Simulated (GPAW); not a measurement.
**Work function of 2H-VSe2 monolayer at several levels**

Aim: the work function of both faces of 2H-VSe2 monolayer, and its spread over functionals and bases.

Method: GPAW, PAW setups; layer in a repeated cell with vacuum, relaxation of atoms and in-plane cell, in the first sound run; inputs show where later runs differ, in GPAW 26.7.0.

### 1. Set-up

The cell holds 3 atoms: 2 Se and 1 V. Cell: a = 3.330 Å, b = 3.330 Å, c = 19.492 Å, α = 90.0°, β = 90.0°, γ = 120.0°. Vacuum lies along c.

### 2. Relaxation

Forces are removed first; all later runs use this geometry.

Input file run.py:

```python
import json
import numpy as np
from ase import Atoms
from ase.filters import FrechetCellFilter
from ase.optimize import BFGS
from gpaw import GPAW, PW

slab = Atoms(
    ['Se', 'V', 'Se'],
    positions=[
        [-0.00000, 1.92258, 8.00000],
        [0.00000, 0.00000, 9.74588],
        [-0.00000, 1.92258, 11.49177]],
    cell=[[3.33, 0.0, 0.0], [-1.665, 2.88386, 0.0], [0.0, 0.0, 19.4918]],
    pbc=[True, True, True],
    magmoms=[0.0, 1.0, 0.0])

slab.calc = GPAW(mode=PW(600), xc='PBE', kpts={'size': (12, 12, 1), 'gamma': True},
                 occupations={'name': 'fermi-dirac', 'width': 0.05}, nbands='160%',
                 convergence={'density': 1e-05}, maxiter=200,
                 symmetry={'tolerance': 1e-3}, txt='slab.txt')
result = {}
# The in-plane cell is free; stress needs a cell that repeats along all three vectors
path = []
opt = BFGS(FrechetCellFilter(slab, mask=[1, 1, 0, 0, 0, 1]), maxstep=0.2)
opt.attach(lambda: path.append((slab.get_potential_energy(), slab.positions.tolist(), slab.get_forces().tolist())))
result['relaxed'] = bool(opt.run(fmax=0.02, steps=45))
result['path'] = path
result['cell'] = slab.cell.tolist()
print('in-plane lattice', slab.cell.cellpar().round(4)[[0, 1, 5]])
energy = slab.get_potential_energy()
fermi = slab.calc.get_fermi_level()
v = slab.calc.get_electrostatic_potential().mean((0, 1)) - fermi
n = slab.calc.get_pseudo_density().mean((0, 1))
L = slab.cell[2, 2]
z = np.arange(len(v)) * L / len(v)
low, high = slab.positions[:, 2].min(), slab.positions[:, 2].max()
below, above = np.interp([low - 5.8, high + 5.8], z, v)
slopes = [np.interp(x, z, np.gradient(v, z)) for x in (low - 5.8, high + 5.8)]
eps = np.array([[slab.calc.get_eigenvalues(k, s) for k in range(len(slab.calc.get_ibz_k_points()))]
                for s in range(slab.calc.get_number_of_spins())]) - fermi
top, bottom = eps[eps < 0].max(), eps[eps > 0].min()
dipole = slab.get_dipole_moment()[2]
print(f'energy {energy:.4f} eV, Fermi level {fermi:.4f} eV, dipole {dipole:.5f} e A')
print(f'potential 5.8 A off the faces, from the Fermi level: lower {below:.4f} eV, upper {above:.4f} eV')
print(f'slope of the potential there: lower {slopes[0]:.5f}, upper {slopes[1]:.5f} eV/A')
print(f'nearest levels on the mesh: {top:.4f} and {bottom:.4f} eV')
print('magnetic moment', round(slab.get_magnetic_moment(), 3))
result.update(energy=energy, fermi=fermi, dipole=dipole, below=below, above=above, slopes=slopes, edges=[top, bottom],
              z=z.tolist(), v=v.tolist(), n=n.tolist(), positions=slab.positions.tolist(),
              forces=slab.get_forces(apply_constraint=False).tolist(), moments=slab.get_magnetic_moments().tolist())
json.dump(result, open('result.json', 'w'))
```

Started as:

```
$ OMP_NUM_THREADS=1 OPENBLAS_NUM_THREADS=1 python run.py
```

The log of the run:

```text
Step          Energy          fmax
BFGS:    0      -17.382553        1.612209
BFGS:    1      -17.454730        1.379292
BFGS:    2      -17.604653        0.419056
BFGS:    3      -17.616860        0.211635
BFGS:    4      -17.618685        0.203191
BFGS:    5      -17.625273        0.071714
BFGS:    6      -17.625868        0.025028
BFGS:    7      -17.625932        0.001728
in-plane lattice [  3.3436   3.3436 120.    ]
energy -17.6250 eV, Fermi level -1.5897 eV, dipole -0.00016 e A
potential 5.8 A off the faces, from the Fermi level: lower 5.4498 eV, upper 5.4512 eV
slope of the potential there: lower -0.00031, upper -0.00030 eV/A
nearest levels on the mesh: -0.1107 and 0.1418 eV
magnetic moment 0.992
```

Wall time 9.1 min (1 thread of Arm Neoverse V2, shared host); peak memory 0.47 GiB.

Numbers from this step:

| Quantity | Value |
| --- | --- |
| dipole along the normal | -1.62e-4 e·Å |
| levels nearest the Fermi level on the mesh | -0.1107, 0.1418 eV from the Fermi level |
| site moments | -0.05027, 0.9569, -0.05027 μB |
| sum of the site moments | 0.8564 μB |

Table of electrostatic potential energy of an electron (without an applied field's), less the Fermi level, planar mean by z:

| z (Å) | electrostatic potential energy of an electron (without an applied field's), less the Fermi level, planar mean (eV) |
| --- | --- |
| 0.0 | 5.45 |
| 0.5 | 5.45 |
| 1.0 | 5.45 |
| 1.5 | 5.45 |
| 2.0 | 5.45 |
| 2.5 | 5.45 |
| 3.0 | 5.45 |
| 3.5 | 5.45 |
| 4.0 | 5.45 |
| 4.5 | 5.45 |
| 5.0 | 5.44 |
| 5.5 | 5.43 |
| 6.0 | 5.36 |
| 6.5 | 5.06 |
| 7.0 | 3.69 |
| 7.5 | -2.08 |
| 8.0 | -17.5 |
| 8.5 | -11.5 |
| 9.0 | -4.14 |
| 9.5 | -10.8 |
| 10.0 | -10.6 |
| 10.5 | -4.12 |
| 11.0 | -11.7 |
| 11.5 | -17.2 |
| 12.0 | -1.89 |
| 12.5 | 3.74 |
| 13.0 | 5.07 |
| 13.5 | 5.37 |
| 14.0 | 5.43 |
| 14.5 | 5.45 |
| 15.0 | 5.45 |
| 15.5 | 5.45 |
| 16.0 | 5.45 |
| 16.5 | 5.45 |
| 17.0 | 5.45 |
| 17.5 | 5.45 |
| 18.0 | 5.45 |
| 18.5 | 5.45 |
| 19.0 | 5.45 |

Pseudo valence density, planar mean against z:

| z (Å) | pseudo valence density, planar mean (e/Å³) |
| --- | --- |
| 0.00 | 0 |
| 0.52 | 0 |
| 1.04 | 0 |
| 1.57 | 0 |
| 2.09 | 0 |
| 2.61 | 0 |
| 3.13 | 2.1e-6 |
| 3.65 | 3.5e-6 |
| 4.18 | 2.2e-5 |
| 4.70 | 9.1e-5 |
| 5.22 | 4.3e-4 |
| 5.74 | 0.00198 |
| 6.27 | 0.0095 |
| 6.79 | 0.0459 |
| 7.31 | 0.192 |
| 7.83 | 0.362 |
| 8.35 | 0.344 |
| 8.88 | 0.390 |
| 9.40 | 0.847 |
| 9.92 | 1.31 |
| 10.44 | 0.392 |
| 10.96 | 0.439 |
| 11.49 | 0.255 |
| 12.01 | 0.280 |
| 12.53 | 0.0762 |
| 13.05 | 0.0161 |
| 13.57 | 0.00333 |
| 14.10 | 7.1e-4 |
| 14.62 | 1.5e-4 |
| 15.14 | 3.3e-5 |
| 15.66 | 8.6e-6 |
| 16.19 | 0 |
| 16.71 | 0 |
| 17.23 | 0 |
| 17.75 | 0 |
| 18.27 | 0 |
| 18.80 | 0 |
| 19.32 | 0 |

Site moment by atom:

| atom | site moment (μB) |
| --- | --- |
| Se1 | -0.050 |
| V2 | 0.957 |
| Se3 | -0.050 |

The relaxation lowered the energy of the cell by 0.243 eV (energies extrapolated to zero smearing; the optimiser's log prints free energies). The largest force left on a free atom is 0.0017 eV/Å.

### 3. The slab's potential

With the geometry fixed, the planar mean of the potential gives the vacuum level on each side.

This step: GPAW, PAW setups; slab in vacuum (GPAW 26.7.0).

The cell differs from the one that the last finished run ended in (c 19.492 → 19.203 Å).

run.py, as its differences from that of step 2:

```diff
@@ -3,4 +3,2 @@
 from ase import Atoms
-from ase.filters import FrechetCellFilter
-from ase.optimize import BFGS
 from gpaw import GPAW, PW
@@ -10,22 +8,15 @@
     positions=[
-        [-0.00000, 1.92258, 8.00000],
-        [0.00000, 0.00000, 9.74588],
-        [-0.00000, 1.92258, 11.49177]],
-    cell=[[3.33, 0.0, 0.0], [-1.665, 2.88386, 0.0], [0.0, 0.0, 19.4918]],
-    pbc=[True, True, True],
+        [-0.00000, 1.93042, 8.00000],
+        [-0.00000, 0.00000, 9.60145],
+        [-0.00000, 1.93042, 11.20290]],
+    cell=[[3.34357, 0.0, 0.0], [-1.67179, 2.89561, 0.0], [0.0, 0.0, 19.2029]],
+    pbc=[True, True, False],
     magmoms=[0.0, 1.0, 0.0])
 
-slab.calc = GPAW(mode=PW(600), xc='PBE', kpts={'size': (12, 12, 1), 'gamma': True},
+slab.calc = GPAW(mode=PW(400), xc='PBE', kpts={'size': (12, 12, 1), 'gamma': True},
                  occupations={'name': 'fermi-dirac', 'width': 0.05}, nbands='160%',
                  convergence={'density': 1e-05}, maxiter=200,
+                 poissonsolver={'dipolelayer': 'xy'},
                  symmetry={'tolerance': 1e-3}, txt='slab.txt')
 result = {}
-# The in-plane cell is free; stress needs a cell that repeats along all three vectors
-path = []
-opt = BFGS(FrechetCellFilter(slab, mask=[1, 1, 0, 0, 0, 1]), maxstep=0.2)
-opt.attach(lambda: path.append((slab.get_potential_energy(), slab.positions.tolist(), slab.get_forces().tolist())))
-result['relaxed'] = bool(opt.run(fmax=0.02, steps=45))
-result['path'] = path
-result['cell'] = slab.cell.tolist()
-print('in-plane lattice', slab.cell.cellpar().round(4)[[0, 1, 5]])
 energy = slab.get_potential_energy()
```

The log of the run:

```text
energy -17.5892 eV, Fermi level -1.5321 eV, dipole 0.00015 e A
potential 5.8 A off the faces, from the Fermi level: lower 5.4514 eV, upper 5.4514 eV
slope of the potential there: lower -0.00002, upper 0.00002 eV/A
nearest levels on the mesh: -0.1095 and 0.1411 eV
magnetic moment 0.991
```

Elapsed: 45 s, on 1 thread; peak memory 0.26 GiB.

This step gave:

```
dipole along the normal                    : 1.46e-4 e·Å
levels nearest the Fermi level on the mesh : -0.1095, 0.1411 eV from the Fermi level
upper work function                        : 5.451 eV
lower work function                        : 5.451 eV
site moments                               : -0.05016, 0.9556, -0.05016 μB
sum of the site moments                    : 0.8553 μB
```

Electrostatic potential energy of an electron (without an applied field's), less the Fermi level, planar mean against z:

z (Å), electrostatic potential energy of an electron (without an applied field's), less the Fermi level, planar mean (eV) and a bar from the least value:
```
      0.0        5.5 ##############################
      0.5        5.5 ##############################
      1.0        5.5 ##############################
      1.5        5.5 ##############################
      2.0        5.5 ##############################
      2.5        5.5 ##############################
      3.0        5.5 ##############################
      3.5        5.5 ##############################
      4.0        5.5 ##############################
      4.5        5.4 ##############################
      5.0        5.4 ##############################
      5.5        5.4 ##############################
      6.0        5.3 ##############################
      6.5        4.9 #############################
      7.0        2.7 ###########################
      7.5       -5.7 #################
      8.0      -19.6 
      8.5       -7.6 ##############
      9.0       -5.1 #################
      9.5      -12.6 ########
     10.0       -8.1 ##############
     10.5       -4.6 ##################
     11.0      -16.2 ####
     11.5      -12.4 #########
     12.0        0.5 ########################
     12.5        4.3 #############################
     13.0        5.2 ##############################
     13.5        5.4 ##############################
     14.0        5.4 ##############################
     14.5        5.4 ##############################
     15.0        5.5 ##############################
     15.5        5.5 ##############################
     16.0        5.5 ##############################
     16.5        5.5 ##############################
     17.0        5.5 ##############################
     17.5        5.5 ##############################
     18.0        5.5 ##############################
     18.5        5.5 ##############################
     19.0        5.5 ##############################
```

Table of pseudo valence density, planar mean by z:

```csv
z (Å),"pseudo valence density, planar mean (e/Å³)"
0.00,0
0.43,0
1.07,0
1.49,0
2.13,0
2.56,0
2.99,2.3e-6
3.63,5.0e-6
4.05,2.0e-5
4.69,1.4e-4
5.12,4.8e-4
5.55,0.00170
6.19,0.0116
6.61,0.0422
7.25,0.236
7.68,0.364
8.11,0.257
8.75,0.388
9.17,0.667
9.81,1.21
10.24,0.413
10.88,0.419
11.31,0.234
11.74,0.342
12.38,0.0785
12.80,0.0222
13.44,0.00321
13.87,9.0e-4
14.30,2.6e-4
14.94,4.2e-5
15.36,1.3e-5
16.00,0
16.43,0
16.86,0
17.50,0
17.92,0
18.56,0
18.99,0
```

The potential is flat to 2.0e-5 eV/Å where it is read, so the vacuum is wide enough.

### 4. Self-consistent run: xc = "revPBE"

The same geometry under revPBE, to see how far the functional moves the levels against the vacuum.

run.py, as its differences from that of step 3:

```diff
@@ -15,3 +15,3 @@
 
-slab.calc = GPAW(mode=PW(400), xc='PBE', kpts={'size': (12, 12, 1), 'gamma': True},
+slab.calc = GPAW(mode=PW(400), xc='revPBE', kpts={'size': (12, 12, 1), 'gamma': True},
                  occupations={'name': 'fermi-dirac', 'width': 0.05}, nbands='160%',
```

The log of the run:

```text
energy -16.6648 eV, Fermi level -1.4260 eV, dipole 0.00015 e A
potential 5.8 A off the faces, from the Fermi level: lower 5.3378 eV, upper 5.3378 eV
slope of the potential there: lower -0.00002, upper 0.00002 eV/A
nearest levels on the mesh: -0.1382 and 0.1706 eV
magnetic moment 0.995
```

Run time: 44 s. Hardware: 1 thread; peak memory 0.26 GiB.

This step gave:

```yaml
dipole_along_the_normal: 1.45e-4 e·Å
levels_nearest_the_fermi_level_on_the_mesh: -0.1382, 0.1706 eV from the Fermi level
upper_work_function: 5.338 eV
lower_work_function: 5.338 eV
site_moments: -0.05609, 0.9768, -0.05609 μB
sum_of_the_site_moments: 0.8646 μB
```

The electrostatic potential energy of an electron (without an applied field's), less the Fermi level, planar mean by z:

| z (Å) | electrostatic potential energy of an electron (without an applied field's), less the Fermi level, planar mean (eV) |
| --- | --- |
| 0.0 | 5.34 |
| 0.5 | 5.34 |
| 1.0 | 5.34 |
| 1.5 | 5.34 |
| 2.0 | 5.34 |
| 2.5 | 5.34 |
| 3.0 | 5.34 |
| 3.5 | 5.34 |
| 4.0 | 5.34 |
| 4.5 | 5.34 |
| 5.0 | 5.33 |
| 5.5 | 5.31 |
| 6.0 | 5.20 |
| 6.5 | 4.75 |
| 7.0 | 2.65 |
| 7.5 | -5.78 |
| 8.0 | -19.7 |
| 8.5 | -7.70 |
| 9.0 | -5.22 |
| 9.5 | -12.7 |
| 10.0 | -8.20 |
| 10.5 | -4.66 |
| 11.0 | -16.3 |
| 11.5 | -12.5 |
| 12.0 | 0.456 |
| 12.5 | 4.24 |
| 13.0 | 5.09 |
| 13.5 | 5.28 |
| 14.0 | 5.32 |
| 14.5 | 5.33 |
| 15.0 | 5.34 |
| 15.5 | 5.34 |
| 16.0 | 5.34 |
| 16.5 | 5.34 |
| 17.0 | 5.34 |
| 17.5 | 5.34 |
| 18.0 | 5.34 |
| 18.5 | 5.34 |
| 19.0 | 5.34 |

The pseudo valence density, planar mean by z:

```csv
z (Å),"pseudo valence density, planar mean (e/Å³)"
0.00,0
0.64,0
1.28,0
1.92,0
2.56,0
3.20,0
3.84,1.4e-5
4.48,7.4e-5
5.33,8.9e-4
5.97,0.00598
6.61,0.0420
7.25,0.236
7.89,0.234
8.53,0.433
9.17,0.667
9.81,1.21
10.45,0.388
11.10,0.257
11.74,0.342
12.38,0.0786
13.02,0.0114
13.66,0.00167
14.51,1.4e-4
15.15,2.1e-5
15.79,5.1e-6
16.43,0
17.07,0
17.71,0
18.35,0
18.99,0
```

Force by atom:

```csv
atom,x (eV/Å),y (eV/Å),z (eV/Å),size
Se1,0.000,0.000,-0.170,0.170
V2,0.000,0.000,0.000,0.000
Se3,0.000,0.000,0.170,0.170
```

The upper face's work function is 5.338 eV, against 5.451 eV in the first plane-wave PBE run at this geometry.

### 5. Self-consistent run: xc = "vdW-DF2"

The same geometry under vdW-DF2, to see how far the functional moves the levels against the vacuum (the van der Waals functionals take revPBE setups).

run.py, as its differences from that of step 4:

```diff
@@ -15,3 +15,3 @@
 
-slab.calc = GPAW(mode=PW(400), xc='revPBE', kpts={'size': (12, 12, 1), 'gamma': True},
+slab.calc = GPAW(mode=PW(400), xc='vdW-DF2', kpts={'size': (12, 12, 1), 'gamma': True},
                  occupations={'name': 'fermi-dirac', 'width': 0.05}, nbands='160%',
```

The log of the run:

```text
energy -192.2628 eV, Fermi level -1.7003 eV, dipole 0.00015 e A
potential 5.8 A off the faces, from the Fermi level: lower 5.7405 eV, upper 5.7405 eV
slope of the potential there: lower -0.00009, upper 0.00009 eV/A
nearest levels on the mesh: -0.1653 and 0.1926 eV
magnetic moment 0.996
```

Elapsed: 51 s, on 1 thread; peak memory 0.38 GiB.

This step gave:

| Quantity | Value |
| --- | --- |
| dipole along the normal | 1.46e-4 e·Å |
| levels nearest the Fermi level on the mesh | -0.1653, 0.1926 eV from the Fermi level |
| upper work function | 5.740 eV |
| lower work function | 5.740 eV |
| site moments | -0.04288, 0.9477, -0.04288 μB |
| sum of the site moments | 0.8620 μB |

The upper face's work function is 5.740 eV, against 5.451 eV in the first plane-wave PBE run at this geometry.

### 6. OptPBE vdW: xc = "optPBE-vdW"

The same geometry under optPBE-vdW, to see how far the functional moves the levels against the vacuum (the van der Waals functionals take revPBE setups).

run.py, as its differences from that of step 5:

```diff
@@ -15,3 +15,3 @@
 
-slab.calc = GPAW(mode=PW(400), xc='vdW-DF2', kpts={'size': (12, 12, 1), 'gamma': True},
+slab.calc = GPAW(mode=PW(400), xc='optPBE-vdW', kpts={'size': (12, 12, 1), 'gamma': True},
                  occupations={'name': 'fermi-dirac', 'width': 0.05}, nbands='160%',
```

The log of the run:

```text
energy -49.1826 eV, Fermi level -1.6701 eV, dipole 0.00015 e A
potential 5.8 A off the faces, from the Fermi level: lower 5.6467 eV, upper 5.6467 eV
slope of the potential there: lower -0.00002, upper 0.00002 eV/A
nearest levels on the mesh: -0.1315 and 0.1502 eV
magnetic moment 0.992
```

The job ended after 51 s (1 thread; peak memory 0.39 GiB).

Numbers from this step:

```
levels nearest the Fermi level on the mesh : -0.1315, 0.1502 eV from the Fermi level
upper work function                        : 5.647 eV
lower work function                        : 5.647 eV
site moments                               : -0.05021, 0.9620, -0.05021 μB
sum of the site moments                    : 0.8616 μB
```

The upper face's work function is 5.647 eV, against 5.451 eV in the first plane-wave PBE run at this geometry.

### 7. Self-consistent run: xc = "RPBE"

The same geometry under RPBE, to see how far the functional moves the levels against the vacuum.

run.py, as its differences from that of step 6:

```diff
@@ -15,3 +15,3 @@
 
-slab.calc = GPAW(mode=PW(400), xc='optPBE-vdW', kpts={'size': (12, 12, 1), 'gamma': True},
+slab.calc = GPAW(mode=PW(400), xc='RPBE', kpts={'size': (12, 12, 1), 'gamma': True},
                  occupations={'name': 'fermi-dirac', 'width': 0.05}, nbands='160%',
```

The log of the run:

```text
energy -16.5061 eV, Fermi level -1.4121 eV, dipole 0.00015 e A
potential 5.8 A off the faces, from the Fermi level: lower 5.3328 eV, upper 5.3328 eV
slope of the potential there: lower -0.00002, upper 0.00002 eV/A
nearest levels on the mesh: -0.1473 and 0.1809 eV
magnetic moment 0.996
```

Wall time 45 s (1 thread); peak memory 0.26 GiB.

This step gave:

```yaml
dipole_along_the_normal: 1.45e-4 e·Å
levels_nearest_the_fermi_level_on_the_mesh: -0.1473, 0.1809 eV from the Fermi level
upper_work_function: 5.333 eV
lower_work_function: 5.333 eV
site_moments: -0.05808, 0.9832, -0.05808 μB
sum_of_the_site_moments: 0.8671 μB
```

The upper face's work function is 5.333 eV, against 5.451 eV in the first plane-wave PBE run at this geometry.

### 8. Self-consistent run: xc = "LDA"

The same geometry under LDA, to see how far the functional moves the levels against the vacuum.

run.py, as its differences from that of step 7:

```diff
@@ -15,3 +15,3 @@
 
-slab.calc = GPAW(mode=PW(400), xc='RPBE', kpts={'size': (12, 12, 1), 'gamma': True},
+slab.calc = GPAW(mode=PW(400), xc='LDA', kpts={'size': (12, 12, 1), 'gamma': True},
                  occupations={'name': 'fermi-dirac', 'width': 0.05}, nbands='160%',
```

The log of the run:

```text
energy -19.7432 eV, Fermi level -1.8510 eV, dipole 0.00015 e A
potential 5.8 A off the faces, from the Fermi level: lower 5.7521 eV, upper 5.7521 eV
slope of the potential there: lower -0.00002, upper 0.00002 eV/A
nearest levels on the mesh: -0.0034 and 0.0082 eV
magnetic moment 0.884
```

It took 45 s on 1 thread; peak memory 0.25 GiB.

This step gave:

| Quantity | Value |
| --- | --- |
| dipole along the normal | 1.49e-4 e·Å |
| levels nearest the Fermi level on the mesh | -0.003418, 0.008236 eV from the Fermi level |
| upper work function | 5.752 eV |
| lower work function | 5.752 eV |
| site moments | -0.03129, 0.8159, -0.03129 μB |
| sum of the site moments | 0.7533 μB |

The electrostatic potential energy of an electron (without an applied field's), less the Fermi level, planar mean by z:

z (Å), electrostatic potential energy of an electron (without an applied field's), less the Fermi level, planar mean (eV) and a bar from the least value:
```
        0        5.8 ##############################
        1        5.8 ##############################
        2        5.8 ##############################
        3        5.8 ##############################
        4        5.8 ##############################
        5        5.7 ##############################
        6        5.6 ##############################
        7        3.0 ###########################
        8      -19.3 
        9       -4.7 #################
       10       -7.7 ##############
       11      -15.9 ####
       12        0.8 ########################
       13        5.5 ##############################
       14        5.7 ##############################
       15        5.8 ##############################
       16        5.8 ##############################
       17        5.8 ##############################
       18        5.8 ##############################
       19        5.8 ##############################
```

The upper face's work function is 5.752 eV, against 5.451 eV in the first plane-wave PBE run at this geometry.

(Continued in part 2 of 2.)

[Logs are printed without paths, hosts, clocks, repeated set-up lines and the standing remarks that a program may print on its own settings, such as how far it seeks lower states.]

[Hosts, paths, dates, database ids (printed as entryN), source tags and the programs' standing remarks are cut or masked in the printed files.]
